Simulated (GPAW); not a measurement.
# Hf2CCl2 MXene monolayer in an electric field, part 2 of 3

How does Hf2CCl2 MXene monolayer screen a perpendicular field?

GPAW 26.7.0; GPAW, PAW setups; layer in a repeated cell with vacuum, relaxation of atoms and in-plane cell (the session's first sound run).

So far, dipole along the normal (e·Å): step 2 (relaxation) 5.3e-4; step 3 (the slab's potential) 2.1e-4.

## Step 4: Field on

Level of this step: GPAW, PAW setups; slab in vacuum (GPAW).

A uniform field along the normal polarises the slab; the atoms stay fixed, so this is the electronic response alone.

Contents of run.py:

```python
import json
import numpy as np
from ase import Atoms
from gpaw import GPAW, PW
from gpaw.external import ConstantElectricField

slab = Atoms(
    ['Cl', 'Hf', 'C', 'Hf', 'Cl'],
    positions=[
        [-0.00000, 1.96813, 7.00000],
        [1.70444, 0.98406, 8.79013],
        [-0.00000, -0.00000, 9.95976],
        [-0.00000, 1.96813, 11.12939],
        [1.70444, 0.98406, 12.91952]],
    cell=[[3.40889, -0.0, 0.0], [-1.70444, 2.95218, 0.0], [0.0, 0.0, 19.9195]],
    pbc=[True, True, False])

slab.calc = GPAW(mode=PW(500), xc='PBE', kpts={'size': (12, 12, 1), 'gamma': True},
                 occupations={'name': 'fermi-dirac', 'width': 0.05}, nbands='160%',
                 convergence={'density': 1e-05}, maxiter=200,
                 poissonsolver={'dipolelayer': 'xy'},
                 external=ConstantElectricField(-0.2, [0, 0, 1]),
                 symmetry={'tolerance': 1e-3}, txt='slab.txt')
result = {}
energy = slab.get_potential_energy()
fermi = slab.calc.get_fermi_level()
v = slab.calc.get_electrostatic_potential().mean((0, 1)) - fermi
n = slab.calc.get_pseudo_density().mean((0, 1))
L = slab.cell[2, 2]
z = np.arange(len(v)) * L / len(v)
low, high = slab.positions[:, 2].min(), slab.positions[:, 2].max()
below, above = np.interp([low - 4.8, high + 4.8], z, v)
slopes = [np.interp(x, z, np.gradient(v, z)) for x in (low - 4.8, high + 4.8)]
eps = np.array([[slab.calc.get_eigenvalues(k, s) for k in range(len(slab.calc.get_ibz_k_points()))]
                for s in range(slab.calc.get_number_of_spins())]) - fermi
top, bottom = eps[eps < 0].max(), eps[eps > 0].min()
dipole = slab.get_dipole_moment()[2]
print(f'energy {energy:.4f} eV, Fermi level {fermi:.4f} eV, dipole {dipole:.5f} e A')
print(f'potential 4.8 A off the faces, from the Fermi level: lower {below:.4f} eV, upper {above:.4f} eV')
print(f'slope of the potential there: lower {slopes[0]:.5f}, upper {slopes[1]:.5f} eV/A')
print(f'nearest levels on the mesh: {top:.4f} and {bottom:.4f} eV')
print('magnetic moment', round(slab.get_magnetic_moment(), 3))
result.update(energy=energy, fermi=fermi, dipole=dipole, below=below, above=above, slopes=slopes, edges=[top, bottom],
              z=z.tolist(), v=v.tolist(), n=n.tolist(), positions=slab.positions.tolist(),
              forces=slab.get_forces(apply_constraint=False).tolist(), moments=slab.get_magnetic_moments().tolist())
json.dump(result, open('result.json', 'w'))
```

Run with:

```bash
> OMP_NUM_THREADS=1 OPENBLAS_NUM_THREADS=1 python run.py
```

Log:

```text
energy -35.1135 eV, Fermi level 1.7627 eV, dipole -0.07929 e A
potential 4.8 A off the faces, from the Fermi level: lower 3.1932 eV, upper 4.6188 eV
slope of the potential there: lower 0.00003, upper -0.00002 eV/A
nearest levels on the mesh: -0.1914 and 0.0462 eV
magnetic moment 0.0
```

The job ended after 2.6 min (1 thread of AMD EPYC 9R14 (Zen 4), shared host; peak memory 0.56 GiB).

This step gave:

| Property | Result |
| --- | --- |
| dipole along the normal | -0.07929 e·Å |
| levels nearest the Fermi level on the mesh | -0.1914, 0.04619 eV from the Fermi level |
| potential below the slab, the applied field's own ramp left out | 3.193 eV from the Fermi level |
| potential above the slab, the applied field's own ramp left out | 4.619 eV from the Fermi level |

The electrostatic potential energy of an electron (without an applied field's), less the Fermi level, planar mean oscillates, so the rows of the table below give means over windows of 1.8 Å about each position, cut where the curve ends. Its maxima inside the range that stand out by 2 % of the span (Å: eV): 7.8: -4.80, 9.6: -8.68, 10.3: -8.53, 12.1: -4.00, 18.0: 4.62. Its minima: 7.0: -17.9, 8.8: -20.6, 10.0: -11.5, 11.1: -20.1, 12.9: -16.8.

Table of electrostatic potential energy of an electron (without an applied field's), less the Fermi level, planar mean by z; means over each step:

```
z (Å)  electrostatic potential energy of an electron (without an applied field's), less the Fermi level, planar mean (eV)
 0.90                                                                                                                3.27
 2.70                                                                                                                3.19
 4.50                                                                                                                3.16
 6.30                                                                                                               -4.50
 8.10                                                                                                               -11.8
 9.90                                                                                                               -11.1
11.70                                                                                                               -11.4
13.50                                                                                                               -4.33
15.30                                                                                                                4.57
17.10                                                                                                                4.62
18.90                                                                                                                4.58
```

Force by atom:

```
atom  x (eV/Å)  y (eV/Å)  z (eV/Å)    size
 Cl1    0.0000    0.0000    0.0306  0.0306
 Hf2    0.0001    0.0000   -0.0369  0.0369
  C3   -0.0001    0.0001    0.0154  0.0154
 Hf4    0.0000   -0.0001   -0.0523  0.0523
 Cl5    0.0000    0.0000    0.0430  0.0430
```

The dipole is now -0.0793 e Å, against 2.1e-4 in the run without a field.

## Step 5: In a field

run.py, as its differences from that of step 4:

```diff
@@ -21,3 +21,3 @@
                  poissonsolver={'dipolelayer': 'xy'},
-                 external=ConstantElectricField(-0.2, [0, 0, 1]),
+                 external=ConstantElectricField(-0.1, [0, 0, 1]),
                  symmetry={'tolerance': 1e-3}, txt='slab.txt')
```

Log:

```text
energy -35.1076 eV, Fermi level 1.7636 eV, dipole -0.03964 e A
potential 4.8 A off the faces, from the Fermi level: lower 3.5481 eV, upper 4.2609 eV
slope of the potential there: lower 0.00003, upper -0.00003 eV/A
nearest levels on the mesh: -0.1914 and 0.0462 eV
magnetic moment 0.0
```

Elapsed: 2.4 min, on 1 thread; peak memory 0.56 GiB.

Numbers from this step:

- dipole along the normal: -0.03964 e·Å
- levels nearest the Fermi level on the mesh: -0.1914, 0.04618 eV from the Fermi level
- potential below the slab, the applied field's own ramp left out: 3.548 eV from the Fermi level
- potential above the slab, the applied field's own ramp left out: 4.261 eV from the Fermi level

The electrostatic potential energy of an electron (without an applied field's), less the Fermi level, planar mean oscillates, so the rows of the table below give means over windows of 1.8 Å about each position, cut where the curve ends. Its maxima inside the range that stand out by 2 % of the span (Å: eV): 7.8: -4.60, 9.6: -8.64, 10.3: -8.57, 12.1: -4.20. Its minima: 7.0: -17.6, 8.8: -20.5, 10.0: -11.5, 11.1: -20.2, 12.9: -17.1.

Table of electrostatic potential energy of an electron (without an applied field's), less the Fermi level, planar mean by z; means over each step:

z (Å), electrostatic potential energy of an electron (without an applied field's), less the Fermi level, planar mean (eV) and a bar from the least value:
```
     0.90        3.6 #############################
     2.70        3.5 #############################
     4.50        3.5 #############################
     6.30       -4.2 ##############
     8.10      -11.6 
     9.90      -11.1 #
    11.70      -11.6 
    13.50       -4.6 #############
    15.30        4.2 ##############################
    17.10        4.3 ##############################
    18.90        4.2 ##############################
```

The dipole is now -0.0396 e Å, against 2.1e-4 in the run without a field.

## Step 6: In a field

run.py, as its differences from that of step 5:

```diff
@@ -21,3 +21,3 @@
                  poissonsolver={'dipolelayer': 'xy'},
-                 external=ConstantElectricField(-0.1, [0, 0, 1]),
+                 external=ConstantElectricField(-0.05, [0, 0, 1]),
                  symmetry={'tolerance': 1e-3}, txt='slab.txt')
```

Log:

```text
energy -35.1061 eV, Fermi level 1.7638 eV, dipole -0.01982 e A
potential 4.8 A off the faces, from the Fermi level: lower 3.7259 eV, upper 4.0823 eV
slope of the potential there: lower 0.00003, upper -0.00003 eV/A
nearest levels on the mesh: -0.1914 and 0.0462 eV
magnetic moment 0.0
```

The job ended after 2.4 min (1 thread; peak memory 0.56 GiB).

Table of electrostatic potential energy of an electron (without an applied field's), less the Fermi level, planar mean by z:

```
z (Å)  electrostatic potential energy of an electron (without an applied field's), less the Fermi level, planar mean (eV)
  0.0                                                                                                                3.90
  0.5                                                                                                                3.73
  1.0                                                                                                                3.73
  1.5                                                                                                                3.73
  2.0                                                                                                                3.73
  2.5                                                                                                                3.73
  3.0                                                                                                                3.73
  3.5                                                                                                                3.73
  4.0                                                                                                                3.72
  4.5                                                                                                                3.72
  5.0                                                                                                                3.68
  5.5                                                                                                                3.46
  6.0                                                                                                                2.24
  6.5                                                                                                               -4.20
  7.0                                                                                                               -17.3
  7.5                                                                                                               -6.65
  8.0                                                                                                               -6.13
  8.5                                                                                                               -16.8
  9.0                                                                                                               -18.2
  9.5                                                                                                               -8.90
 10.0                                                                                                               -11.3
 10.5                                                                                                               -9.62
 11.0                                                                                                               -19.4
 11.5                                                                                                               -14.7
 12.0                                                                                                               -5.09
 12.5                                                                                                               -8.09
 13.0                                                                                                               -16.4
 13.5                                                                                                               -2.09
 14.0                                                                                                                2.94
 14.5                                                                                                                3.87
 15.0                                                                                                                4.04
 15.5                                                                                                                4.07
 16.0                                                                                                                4.08
 16.5                                                                                                                4.08
 17.0                                                                                                                4.08
 17.5                                                                                                                4.08
 18.0                                                                                                                4.08
 18.5                                                                                                                4.08
 19.0                                                                                                                4.08
 19.5                                                                                                                4.07
```

## Step 7: In a field

run.py, as its differences from that of step 6:

```diff
@@ -21,3 +21,3 @@
                  poissonsolver={'dipolelayer': 'xy'},
-                 external=ConstantElectricField(-0.05, [0, 0, 1]),
+                 external=ConstantElectricField(0.05, [0, 0, 1]),
                  symmetry={'tolerance': 1e-3}, txt='slab.txt')
```

Log:

```text
energy -35.1061 eV, Fermi level 1.7638 eV, dipole 0.01982 e A
potential 4.8 A off the faces, from the Fermi level: lower 4.0823 eV, upper 3.7259 eV
slope of the potential there: lower 0.00003, upper -0.00003 eV/A
nearest levels on the mesh: -0.1914 and 0.0462 eV
magnetic moment 0.0
```

Elapsed: 2.4 min, on 1 thread; peak memory 0.56 GiB.

## Step 8: In a field

run.py, as its differences from that of step 7:

```diff
@@ -21,3 +21,3 @@
                  poissonsolver={'dipolelayer': 'xy'},
-                 external=ConstantElectricField(0.05, [0, 0, 1]),
+                 external=ConstantElectricField(0.1, [0, 0, 1]),
                  symmetry={'tolerance': 1e-3}, txt='slab.txt')
```

Log:

```text
energy -35.1076 eV, Fermi level 1.7636 eV, dipole 0.03964 e A
potential 4.8 A off the faces, from the Fermi level: lower 4.2609 eV, upper 3.5481 eV
slope of the potential there: lower 0.00003, upper -0.00003 eV/A
nearest levels on the mesh: -0.1914 and 0.0462 eV
magnetic moment 0.0
```

Run time: 2.4 min. Hardware: 1 thread; peak memory 0.56 GiB.

The electrostatic potential energy of an electron (without an applied field's), less the Fermi level, planar mean by z:

z (Å), electrostatic potential energy of an electron (without an applied field's), less the Fermi level, planar mean (eV) and a bar from the least value:
```
      0.0        3.9 ##############################
      0.5        4.3 ##############################
      1.0        4.3 ##############################
      1.5        4.3 ##############################
      2.0        4.3 ##############################
      2.5        4.3 ##############################
      3.0        4.3 ##############################
      3.5        4.3 ##############################
      4.0        4.3 ##############################
      4.5        4.3 ##############################
      5.0        4.2 ##############################
      5.5        4.0 ##############################
      6.0        2.7 ############################
      6.5       -3.7 ####################
      7.0      -16.9 ###
      7.5       -6.3 #################
      8.0       -5.9 #################
      8.5      -16.5 ####
      9.0      -18.0 ##
      9.5       -8.8 ##############
     10.0      -11.3 ##########
     10.5       -9.7 ############
     11.0      -19.6 
     11.5      -14.9 ######
     12.0       -5.4 ##################
     12.5       -8.4 ##############
     13.0      -16.8 ####
     13.5       -2.6 #####################
     14.0        2.4 ############################
     14.5        3.3 #############################
     15.0        3.5 #############################
     15.5        3.5 #############################
     16.0        3.5 #############################
     16.5        3.5 #############################
     17.0        3.5 #############################
     17.5        3.5 #############################
     18.0        3.5 #############################
     18.5        3.5 #############################
     19.0        3.5 #############################
     19.5        3.6 #############################
```

The dipole is now 0.0396 e Å, against 2.1e-4 in the run without a field.

## Step 9: Field on

run.py, as its differences from that of step 8:

```diff
@@ -21,3 +21,3 @@
                  poissonsolver={'dipolelayer': 'xy'},
-                 external=ConstantElectricField(0.1, [0, 0, 1]),
+                 external=ConstantElectricField(0.2, [0, 0, 1]),
                  symmetry={'tolerance': 1e-3}, txt='slab.txt')
```

Log:

```text
energy -35.1135 eV, Fermi level 1.7628 eV, dipole 0.07929 e A
potential 4.8 A off the faces, from the Fermi level: lower 4.6188 eV, upper 3.1932 eV
slope of the potential there: lower 0.00002, upper -0.00003 eV/A
nearest levels on the mesh: -0.1914 and 0.0462 eV
magnetic moment 0.0
```

The job ended after 2.6 min (1 thread; peak memory 0.57 GiB).

The electrostatic potential energy of an electron (without an applied field's), less the Fermi level, planar mean oscillates, so the rows of the table below give means over windows of 1.8 Å about each position, cut where the curve ends. Its maxima inside the range that stand out by 2 % of the span (Å: eV): 2.3: 4.62, 7.8: -4.00, 9.6: -8.53, 10.3: -8.68, 12.1: -4.80. Its minima: 7.0: -16.8, 8.8: -20.1, 10.0: -11.5, 11.1: -20.6, 12.9: -17.9.

The electrostatic potential energy of an electron (without an applied field's), less the Fermi level, planar mean by z; means over each step:

z (Å), electrostatic potential energy of an electron (without an applied field's), less the Fermi level, planar mean (eV) and a bar from the least value:
```
     0.90        4.5 ##############################
     2.70        4.6 ##############################
     4.50        4.6 ##############################
     6.30       -3.2 ################
     8.10      -11.1 ##
     9.90      -11.0 ##
    11.70      -12.1 
    13.50       -5.6 ############
    15.30        3.1 ###########################
    17.10        3.2 ###########################
    18.90        3.2 ############################
```

The dipole is now 0.0793 e Å, against 2.1e-4 in the run without a field.

(Continued in part 3 of 3.)

[Logs are printed without paths, hosts, clocks, repeated set-up lines and the standing remarks that a program may print on its own settings, such as how far it seeks lower states.]

[Hosts, paths, dates, database ids (printed as entryN), source tags and the programs' standing remarks are cut or masked in the printed files.]
